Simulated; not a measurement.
# V(110) / 1 layer W(110) / V(110): conductance against the energy step

Aim: how far does the energy step move the conductance of V(110) / 1 layer W(110) / V(110), and what does each rung cost?

Method: plane-wave DFT, PBE, PAW files; ballistic transport by layer matching (Landauer), zero bias.

### 1. The structure

The cell holds 10 atoms: 9 V and 1 W. Its edges and angles: a = 2.621 Å, b = 2.621 Å, c = 21.705 Å, α = 90.0°, β = 90.0°, γ = 109.5°. It derives from V and W. Regions: lead, 9 atoms (9 V); films, 1 atom (1 W). The structure is stacked along c, and the current runs across the ab planes.

### 2. Rung 1

This rung of a ladder sets the energy step to 0.038 eV. Energies from -0.27 to 0.27 eV in steps of 0.038 eV cover the slope of the Fermi function at 300 K, so the program can form a conductance.

Contents of input.yaml:

```yaml
crystal:
  lattice:
    - [1.513, -2.1397051199, 0.0]
    - [1.513, 2.1397051199, 0.0]
    - [0.0, 0.0, 21.7052026343]
  atoms:
    - { symbol: V, position: [0.0, 0.0, 0.0492901438] }
    - { symbol: V, position: [0.5, 0.5, 0.1478704315] }
    - { symbol: V, position: [0.0, 0.0, 0.2464507192] }
    - { symbol: V, position: [0.5, 0.5, 0.3450310069] }
    - { symbol: W, position: [0.0, 0.0, 0.4507098562] }
    - { symbol: V, position: [0.5, 0.5, 0.5563887054] }
    - { symbol: V, position: [0.0, 0.0, 0.6549689931] }
    - { symbol: V, position: [0.5, 0.5, 0.7535492808] }
    - { symbol: V, position: [0.0, 0.0, 0.8521295685] }
    - { symbol: V, position: [0.5, 0.5, 0.9507098562] }
kpoints:
  mp_grid: { grid: [13, 13, 2] }
hamiltonian:
  xc: pbe
scf:
  occupations: { method: fermi_dirac, width: 0.1 }
output:
  transmission:
    leads: [[0, 1]]
    kmesh: [20, 20]
    e_range: [-0.27, 0.27]
    de: 0.038
```

The run is started by

```bash
$ dft run input.yaml --threads 4 --pin off --max-ram 8192MiB --backend cpu --events-out ev --progress --plain --runs-dir out
```

Numbers of over 12 decimals in the logs are rounded to 6 here.

What it wrote:

```text
Engine: dft, x86_64-unknown-linux-gnu
Pseudopotentials: kind: paw
Pseudopotential: V, paw, valence charge 13, recommended cutoff 420 eV (normal), V.paw
Pseudopotential: W, paw, valence charge 14, recommended cutoff 420 eV (normal), W.paw
Functional definition: PBE
  parameter kappa = 0.804
  parameter beta = 0.066725
  exchange = pbe_x(kappa = kappa, mu = beta*pi^2/3)
  correlation = pbe_c(beta = beta)
Crystal: 10 atoms, lattice volume = 140.536 Å³
Basis set: ecut = 420 eV, 2735 PW (Γ)
Bands: 79, of which v1, the nominal top of the filled ones, is band 66 counted from 1 (65 counted from 0)
Symmetry: 8 space group operations
Space group: Cmmm (ITA 65), of the structure as read, at distance tolerance 5.2e-5 Å
k-points: 98 of 338
Non-local potential: V, projectors of the file, l = 0: 3, l = 1: 2, l = 2: 3, l = 3: 1
Non-local potential: W, projectors of the file, l = 0: 3, l = 1: 2, l = 2: 2, l = 3: 1
PAW form: soft (Blöchl's): semilocal exchange-correlation on the pseudo side does not see the compensation charge
PAW one-centre angular grid: V, 590 points (default); XC on 64 Gauss nodes
PAW one-centre angular grid: W, 590 points (default); XC on 64 Gauss nodes
Initial density: superposition of atomic densities (neutral atoms: chi_scale 0, normalization atom), corrected by the library's trained network
Initial wavefunctions: pseudopotential atomic-orbital guess
Functional: x = pbe(κ = 0.804, μ = 0.219515), c = pbe(β = 0.066725)
SCF iter   1: F=—  HF=-36596.794918 eV  |F-HF|=—  |Δ(HF+E_count)|=         —  Δρ=9.86e-3  dr2=2.95e0  ethr=1.77e-3  ⟨swp⟩=5.3  Hψ=29228  notcnv=0
preconditioner: auto → Kerker (q_TF=auto, 2.697 Å⁻¹)  [metal: Δε(μ)=0.001 eV  Ē_g=3.169 eV  σ=0.100 eV  W_gap=0.00  n_scr=46 (ndim 8)  ℏωp=22.4 eV  f_vac=0.000  D(μ)=16.45/eV (n_scr^D=214)]
SCF iter   2: F=—  HF=-36596.778179 eV  |F-HF|=—  |Δ(HF+E_count)|=   1.67e-2  Δρ=4.84e-3  dr2=8.32e-1  ethr=1.77e-3  ⟨swp⟩=1.0  Hψ=8921  notcnv=0
SCF iter   3: F=—  HF=-36596.771365 eV  |F-HF|=—  |Δ(HF+E_count)|=   6.81e-3  Δρ=7.20e-4  dr2=4.64e-3  ethr=6.35e-4  ⟨swp⟩=1.0  Hψ=7742  notcnv=0
SCF iter   4: F=—  HF=-36596.771288 eV  |F-HF|=—  |Δ(HF+E_count)|=   7.70e-5  Δρ=2.46e-4  dr2=7.49e-5  ethr=3.54e-6  ⟨swp⟩=1.3  Hψ=7845  notcnv=0
SCF iter   5: F=—  HF=-36596.771230 eV  |F-HF|=—  |Δ(HF+E_count)|=   5.81e-5  Δρ=5.41e-5  dr2=1.27e-5  ethr=5.71e-8  ⟨swp⟩=2.0  Hψ=10417  notcnv=0
SCF iter   6: F=—  HF=-36596.771230 eV  |F-HF|=—  |Δ(HF+E_count)|=   5.42e-8  Δρ=1.98e-5  dr2=2.22e-6  ethr=9.68e-9  ⟨swp⟩=1.6  Hψ=7951  notcnv=0
SCF iter   7: F=-36596.771230 eV  HF=-36596.771230 eV  |F-HF|=5.17e-8  |Δ(HF+E_count)|=   3.72e-8  Δρ=4.14e-6  dr2=6.02e-8  ethr=7.63e-11  ⟨swp⟩=6.2  Hψ=21075  notcnv=0
SCF 1 converged in 7 iterations: F = -36596.771230 eV  dr2 = 6.02e-8
  greatest PAW one-centre occupation: 1.000 electrons in one spin orbital (limit 2), on the V atom at site 6 (counted from 0), in its partial waves of l = 0
transmission: 322 of 3219 steps passed
transmission: 649 of 3219 steps passed
[...]
transmission: 3219 of 3219 steps passed
SCF converged after 7 iterations
Free energy (F): -36596.771230 eV
Harris-Foulkes:  -36596.771230 eV  (|F-HF|=5.17e-8)
Internal energy: -36596.238607 eV  (E = F + TS)
E sigma→0 (E₀):  -36596.504918 eV
Entropy (-TS):   -0.532623 eV (-53.262 meV/atom)
Fermi energy:    16.694893 eV
--- Per-component energies (eV) ---
  E_band       = -1440.840894
  E_kinetic    = 3471.510217
  E_local      = -8851.690156  (includes V_loc(G=0)·N_el)
  E_nonlocal   = -410.878371
  E_hartree    = 3988.509990
  E_xc         = -1439.565355
  E_vxc        = -1725.251947  (∫ρ·V_xc dr)
  E_paw        = -18575.174781  (= ΣΔE_a)
  E_vpaw       = -1901.549490  (= ΣTr[D̂ρ^β])
  E_aug_tail   = 0.002313  (compensation charges beyond the density's cutoff)
  E_ewald      = -14778.952463
  E_smearing   = -0.532623  (= −TS)
  E_closure    = -0.000000  (closes the sum)
  Σ components = -36596.771230   (vs F -36596.771230, Δ=0.00e0)
--- Band table (eV; the first three rows and the last of 98) ---
  k-point 0: bands = [... 62 lower, 16.9253, 16.9367, 17.0311, 17.0527, 17.0765, 17.1072, 17.2008, 17.3572, ... 9 higher]
  k-point 1: bands = [... 62 lower, 16.8881, 16.9435, 16.9471, 17.0337, 17.0464, 17.0783, 17.1560, 17.2036, ... 9 higher]
  k-point 2: bands = [... 62 lower, 16.8574, 16.8793, 16.9214, 16.9761, 16.9987, 17.0697, 17.0745, 17.1629, ... 9 higher]
  k-point 97: bands = [... 62 lower, 17.3748, 17.4104, 17.6130, 17.6900, 18.0776, 18.1405, 18.2665, 18.3375, ... 9 higher]
--- Transmission ---
  basis      : 63 plane waves across, 29 finite elements along
  points     : 111, standing for a mesh of 20 x 20
  filling    : by the input's occupations and mesh, since the crystals that have channels conduct as metals do. If one of these is a semiconductor, that mesh has misplaced its level
  energies   : 15 from -0.270000 to 0.262000 eV about the Fermi level, 0.038000 eV apart; the leads are filled to 0.000000 eV, and channels, transmission and decay are at -0.004000 eV
  crystal 0  : V1, at the sites [0, 1], period 2.1397 Å, over 19.26 Å; its Hamiltonian steps by up to 0.6 meV
    offset         : up to 0.0000 Å between an atom of the period and one for which it stands
    filled         : 19.6 meV over the level at which it is neutral
    channels       : 1.697500e0 a spin
    conductance    : 1.9923e15 S/m² at 300 K; may be off by some 0.0 % by where its bands' edges are placed, 7.4 % from the k-mesh, 2.9 % from the distance to neutral
    slowest decay  : 0.0632 /Å at (-0.2500, 0.0500)
  junction   : crystal 0 to crystal 0, -0.70 to 18.87 Å
    transmission   : 1.138935e0 a spin
    conductance    : 1.3578e15 S/m² at 300 K (1.2540e15 on every other point, 1.3612e15 on every other energy)
    error estimate : 0.2 % from the energy spacing and 0.0 % from band edges of the leads and from resonances (wavevectors taken as independent; lower de), 7.8 % from the k-mesh, 0.4 % from the steps of its leads' Hamiltonians or their offsets (lay more layers), 1.2 % from the distance to neutral
    resistance     : 2.3451e-4 Ω µm² beyond half of each lead's own
```

Run time: 90 s. Hardware: 4 threads of Intel Xeon Platinum 8375C at 2.90GHz (Ice Lake), shared host; peak memory 1.1 GiB.

This run has no spin polarisation, although V can carry a moment.

This step gave:

| Item | Value |
| --- | --- |
| free energy | -36596.7712 eV |
| energy at zero smearing | -36596.5049 eV |
| Fermi energy | 16.69 eV |
| cell area | 6.475 Å² |
| step of the lead's potential | 0.6 meV |
| ballistic conductance of the lead | 1.99e15 S/m² |
| estimated errors of the lead's conductance | 0, 7.4, 2.9 % (band edges, k-mesh, distance from neutral) |
| lead conductance per cell | 1.665 G₀ |
| conductance of the junction | 1.36e15 S/m² |
| junction conductance per cell | 1.135 G₀ |
| estimated errors of the junction's conductance | 0.2, 0, 7.8, 0.4, 1.2 % (energy step, band edges, k-mesh, leads' steps, distance from neutral) |
| area resistance that the stack adds (contact term taken off, spin by spin) | 0.2345 fΩ m² |

Per spin. Transmission, zone mean against energy, zero at the Fermi level:

```csv
energy (eV),"transmission, zone mean"
-0.270,1.15
-0.232,1.24
-0.194,1.25
-0.156,1.23
-0.118,1.20
-0.080,1.19
-0.042,1.17
-0.004,1.14
0.034,1.11
0.072,1.10
0.110,1.07
0.148,1.05
0.186,1.02
0.224,0.984
0.262,0.954
```

Per spin. The open channels, zone mean, lead by energy, zero at the Fermi level:

```csv
energy (eV),"open channels, zone mean, lead"
-0.270,1.93
-0.232,1.98
-0.194,1.99
-0.156,1.96
-0.118,1.84
-0.080,1.82
-0.042,1.80
-0.004,1.70
0.034,1.54
0.072,1.52
0.110,1.48
0.148,1.45
0.186,1.41
0.224,1.36
0.262,1.37
```

Transmission over k1 and k2. At -0.0040 eV from the Fermi level (the log's summary may quote the solved energy on the other side of it).

Values, 12 rows by 16 columns, each cell a mean:
```
1.89 1.92 1.92 1.10 0.87 0.21 0.79 1.82 1.93 1.91 2.03 1.08 1.00 1.36 1.91 1.90
1.73 1.72 1.72 1.10 0.84 0.30 0.23 0.70 1.45 1.55 1.81 1.16 0.99 1.06 1.48 1.74
0.99 0.96 0.97 0.97 0.96 1.14 0.63 0.01 0.00 0.13 0.64 0.96 0.97 0.99 1.00 1.00
0.56 0.21 0.28 0.37 1.69 1.82 1.18 1.03 1.16 1.29 1.55 1.83 0.94 1.12 1.49 1.28
1.75 1.18 0.45 0.19 0.60 1.06 0.73 0.72 0.96 1.28 1.41 1.39 0.39 0.96 1.99 1.94
1.92 1.94 1.59 0.27 0.22 1.11 0.94 0.60 0.51 0.83 1.19 1.15 0.00 0.72 1.88 1.92
1.95 1.91 1.91 0.46 0.37 1.29 1.35 1.08 0.68 0.65 0.78 1.05 0.03 0.19 1.03 1.79
1.30 1.81 1.95 0.93 1.00 1.66 1.46 1.33 1.09 0.85 0.96 1.71 1.26 0.42 0.23 0.37
0.74 0.93 0.98 0.99 1.05 1.32 0.96 0.52 0.44 0.46 1.38 1.66 1.06 0.65 0.75 0.72
1.37 1.36 1.13 0.99 0.99 1.12 1.08 0.79 0.62 0.19 0.40 0.24 0.98 1.11 1.33 1.30
1.90 1.91 1.78 1.14 0.98 1.44 2.06 1.91 1.86 1.32 0.34 0.32 0.98 1.32 1.94 1.92
1.87 1.89 1.93 1.18 0.89 0.89 1.79 1.93 1.92 1.93 1.21 0.36 0.99 1.34 1.91 1.89
```
Columns: k1 (b1) from -0.5 to 0.45; rows upwards: k2 (b2) from -0.5 to 0.45.

The lead's potential steps by 0.6 meV from period to period, small in itself. The program estimates the junction's conductance to 7.8 % from the k-mesh, 1.2 % from the leads' distance from neutral and 0.4 % from their steps.

By hand: 1/G − 1/G_lead = 1/1.358 − 1/1.992 = 0.235 fΩ m² with G in 10¹⁵ S/m².

### 3. Rung 2

This rung of a ladder sets the energy step to 0.026 eV.

input.yaml: that of step 2 with these lines changed.

```diff
@@ -27,2 +27,2 @@
     e_range: [-0.27, 0.27]
-    de: 0.038
+    de: 0.026
```

What it wrote:

```text
[...]
Crystal: 10 atoms, lattice volume = 140.536 Å³
Basis set: ecut = 420 eV, 2735 PW (Γ)
Bands: 79, of which v1, the nominal top of the filled ones, is band 66 counted from 1 (65 counted from 0)
[... 1 set-up line as in the run before ...]
[...]
k-points: 98 of 338
[...]
--- Transmission ---
  basis      : 63 plane waves across, 29 finite elements along
  points     : 111, standing for a mesh of 20 x 20
[...]
filled         : 19.7 meV over the level at which it is neutral
    channels       : 1.697500e0 a spin
[...]
slowest decay  : 0.0410 /Å at (-0.2500, 0.0500)
  junction   : crystal 0 to crystal 0, -0.70 to 18.87 Å
    transmission   : 1.143105e0 a spin
[...]
resistance     : 2.3455e-4 Ω µm² beyond half of each lead's own
[key lines of the parts left out:]
SCF converged after 7 iterations
Free energy (F): -36596.771230 eV
Fermi energy:    16.694893 eV
```

Run time: 93 s. Hardware: 4 threads; peak memory 1.1 GiB; 5.3 min of CPU time.

This step gave:

```
estimated errors of the junction's conductance                             : 0, 0, 7.8, 0.2, 1.2 % (energy step, band edges, k-mesh, leads' steps, distance from neutral)
area resistance that the stack adds (contact term taken off, spin by spin) : 0.2346 fΩ m²
```

The conductance of the junction is 1.4e15 S/m², 0.0074 % under the 1.4e15 S/m² of the last finished run, within the error estimates, leads' steps apart, of 7.8 and 7.8 %.

### 4. Rung 3

This rung of a ladder sets the energy step to 0.013 eV.

input.yaml: that of step 3 with these lines changed.

```diff
@@ -27,2 +27,2 @@
     e_range: [-0.27, 0.27]
-    de: 0.026
+    de: 0.013
```

What it wrote:

```text
[...]
Crystal: 10 atoms, lattice volume = 140.536 Å³
Basis set: ecut = 420 eV, 2735 PW (Γ)
Bands: 79, of which v1, the nominal top of the filled ones, is band 66 counted from 1 (65 counted from 0)
[... 1 set-up line as in the run before ...]
[...]
k-points: 98 of 338
[...]
--- Transmission ---
  basis      : 63 plane waves across, 29 finite elements along
  points     : 111, standing for a mesh of 20 x 20
[...]
filled         : 19.7 meV over the level at which it is neutral
    channels       : 1.627500e0 a spin
[...]
slowest decay  : 0.0190 /Å at (-0.2500, 0.1000)
  junction   : crystal 0 to crystal 0, -0.70 to 18.87 Å
    transmission   : 1.126546e0 a spin
[...]
resistance     : 2.3459e-4 Ω µm² beyond half of each lead's own
[key lines of the parts left out:]
SCF converged after 7 iterations
Free energy (F): -36596.771230 eV
Fermi energy:    16.694893 eV
```

Run time: 1.9 min. Hardware: 4 threads; peak memory 1.1 GiB.

The conductance of the junction is 1.4e15 S/m², 0 % under the 1.4e15 S/m² of the last finished run, within the error estimates, leads' steps apart, of 7.8 and 7.8 %.

### 5. Rung 4

This rung of a ladder sets the energy step to 0.0065 eV.

input.yaml: that of step 4 with these lines changed.

```diff
@@ -27,2 +27,2 @@
     e_range: [-0.27, 0.27]
-    de: 0.013
+    de: 0.0065
```

What it wrote:

```text
[...]
Crystal: 10 atoms, lattice volume = 140.536 Å³
Basis set: ecut = 420 eV, 2735 PW (Γ)
Bands: 79, of which v1, the nominal top of the filled ones, is band 66 counted from 1 (65 counted from 0)
[... 1 set-up line as in the run before ...]
[...]
k-points: 98 of 338
[...]
--- Transmission ---
  basis      : 63 plane waves across, 29 finite elements along
  points     : 111, standing for a mesh of 20 x 20
[...]
filled         : 19.7 meV over the level at which it is neutral
    channels       : 1.627500e0 a spin
[...]
slowest decay  : 0.0190 /Å at (-0.2500, 0.1000)
  junction   : crystal 0 to crystal 0, -0.70 to 18.87 Å
    transmission   : 1.126546e0 a spin
[...]
resistance     : 2.3459e-4 Ω µm² beyond half of each lead's own
[key lines of the parts left out:]
SCF converged after 7 iterations
Free energy (F): -36596.771230 eV
Fermi energy:    16.694893 eV
```

Run time: 2.6 min. Hardware: 4 threads; peak memory 1.1 GiB.

Per spin. Transmission, zone mean against energy, zero at the Fermi level:

```csv
energy (eV),"transmission, zone mean"
-0.270,1.15
-0.257,1.18
-0.244,1.21
-0.225,1.25
-0.218,1.26
-0.211,1.26
-0.199,1.26
-0.185,1.25
-0.166,1.22
-0.153,1.23
-0.140,1.23
-0.127,1.21
-0.107,1.20
-0.095,1.19
-0.082,1.19
-0.069,1.19
-0.049,1.18
-0.036,1.16
-0.023,1.15
-0.010,1.14
0.003,1.13
0.009,1.12
0.022,1.11
0.035,1.11
0.049,1.10
0.068,1.10
0.081,1.08
0.094,1.07
0.107,1.07
0.127,1.05
0.140,1.05
0.152,1.04
0.166,1.04
0.185,1.02
0.198,1.01
0.211,1.00
0.224,0.984
0.243,0.975
0.257,0.963
0.270,0.940
```

The conductance of the junction is 1.4e15 S/m², 0 % under the 1.4e15 S/m² of the last finished run, within the error estimates, leads' steps apart, of 7.8 and 7.8 %.

### 6. The ladder

Times are for 4 threads of Intel Xeon Platinum 8375C at 2.90GHz (Ice Lake), shared host. The series side by side:

```csv
no.,rung (eV),conductance of the junction (S/m²),"area resistance that the stack adds (contact term taken off, spin by spin) (fΩ m²)",time,memory (GiB)
1,0.0065,1.36e15,0.2346,2.6 min,1.1
2,0.013,1.36e15,0.2346,1.9 min,1.1
3,0.026,1.36e15,0.2346,93 s,1.1
4,0.038,1.36e15,0.2345,90 s,1.1
```

The runs together. Table of transmission, zone mean by energy, zero at the Fermi level:

```csv
energy (eV),0.0065,0.013,0.026,0.038
-0.25050,1.20,1.19,1.20,1.20
-0.22450,1.25,1.25,1.25,1.24
-0.21800,1.26,1.26,1.26,1.25
-0.19850,1.26,1.25,1.25,1.25
-0.19200,1.25,1.25,1.25,1.25
-0.17250,1.23,1.23,1.23,1.24
-0.15300,1.23,1.23,1.22,1.23
-0.12700,1.21,1.21,1.21,1.21
-0.10100,1.19,1.19,1.19,1.20
-0.07500,1.19,1.19,1.18,1.19
-0.04900,1.18,1.18,1.17,1.17
-0.02300,1.15,1.15,1.15,1.15
0.00300,1.13,1.13,1.13,1.13
0.02250,1.11,1.11,1.12,1.12
0.04850,1.10,1.10,1.10,1.10
0.07450,1.09,1.09,1.09,1.09
0.10050,1.07,1.07,1.07,1.07
0.12650,1.05,1.05,1.05,1.06
0.15250,1.04,1.04,1.04,1.04
0.17200,1.03,1.03,1.03,1.03
0.19800,1.01,1.01,1.01,1.01
0.22400,0.984,0.984,0.984,0.984
0.25000,0.969,0.969,0.969,0.964
```

### 7. Outcome

- conductance, energy step 0.038: 1.358×10¹⁵ S/m²
- conductance, energy step 0.026: 1.358×10¹⁵ S/m²
- conductance, energy step 0.013: 1.358×10¹⁵ S/m²
- conductance, energy step 0.0065: 1.358×10¹⁵ S/m²

**Reading.** Over the ladder the conductance spans 0.0074 %. Distance from the last rung (0.0065, 2.6 min): 0.038: 0.0074 % in 90 s; 0.026: 0 % in 93 s; 0.013: 0 % in 1.9 min. From 0.038 on, every rung lies within 2 % of the last, at 57 % of its time. The area resistance, a difference of two terms and so more sensitive, spans 0.235 to 0.235 fΩ m² over the rungs at advised settings. The last rung is a reference, not a proven limit, and errors from the settings that all rungs share don't show in this ladder. Spin-orbit coupling is left out, which matters for W. W(110) is compressed by 4.4 % in plane to fit V(110).

[Logs are printed without paths, hosts, clocks, repeated set-up lines and the standing remarks that a program may print on its own settings, such as how far it seeks lower states.]

[Hosts, paths, dates, database ids (printed as entryN), source tags and the programs' standing remarks are cut or masked in the printed files.]
